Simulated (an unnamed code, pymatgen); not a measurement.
# Powder indexing, worked

Radiation: neutrons of λ = 2.41 Å. One phase. Its formula is Tl0.7Ni2P2.

The pattern is calculated, not measured: kinematic powder neutron diffraction, constant wavelength, bound coherent scattering lengths of natural elements, Lorentz factor 1/(sin² θ cos θ), nuclear scattering alone (pymatgen; isotropic B of 0.43 Å² (Tl), 0.79 Å² (Ni) and 0.71 Å² (P)). Listed are lines of intensity 0.1 or more between 0° and 90°.

2θ in degrees (relative intensity): 30.414 (29), 38.293 (0.2), 50.318 (1.7), 59.361 (31), 59.940 (100), 63.285 (9.4), 73.916 (74), 81.985 (21), 84.947 (54)

Find the lattice, the cell and the symmetry.

The lines index on tetragonal axes, where 1/d² = (h² + k²)/a² + l²/c². Least squares over the listed lines gives 1/a² = 0.062237 and 1/c² = 0.011847 Å⁻².

```
2θ (°)  1/d² obs  hkl  1/d² calc
30.414   0.04739  002    0.04739
38.293   0.07409  101    0.07408
50.318   0.12447  110    0.12447
59.361   0.16886  103    0.16886
59.940   0.17186  112    0.17186
63.285   0.18954  004    0.18955
73.916   0.24895  200    0.24895
81.985   0.29633  202    0.29633
84.947   0.31402  114    0.31402
```

Cell: a = 4.0084 Å, c = 9.1876 Å; volume 147.6 Å³.

All indices obey h+k+l=2n, so the lattice is body-centred (I). The space group sets no further condition on zones or rows. Absences alone leave I4, I-4, I4/m, I422, I4mm, I-4m2, I-42m and I4/mmm; intensities must choose among them.

In the model, 2 formula units of Tl0.7Ni2P2 fill the cell, 14.8 Å³ a site, density 7.25 g/cm³.

The pattern was computed from this structure, Tl0.7Ni2P2, I4/mmm (no. 139):

```
site  atom    x    y       z  occupancy
  2a    Tl    0    0       0        0.7
  4d    Ni  1/2    0     1/4          1
  4e     P  1/2  1/2  0.1313          1
```

A made-up structure: cell and coordinates come from a PBEsol relaxation of a made-up starting structure. For this simulation it was changed by hand, without relaxation: 0.3 of the Tl site 1 is left empty.

Run times and hardware (TlNi2P2), all on 4 threads of Arm Neoverse N1, shared host:

| program | run | level | atoms | k-mesh | cutoff | wall time |
| --- | --- | --- | --- | --- | --- | --- |
| pymatgen | neutron powder pattern | – | – | – | – | 1.8 s |
| unnamed code | cell relaxation | PBEsol, spin-polarised | 5 | 10×10×10 | 420 eV | 2 min |

[Logs are printed without paths, hosts, clocks, repeated set-up lines and the standing remarks that a program may print on its own settings, such as how far it seeks lower states.]

[A formula made up here can match a known compound.]
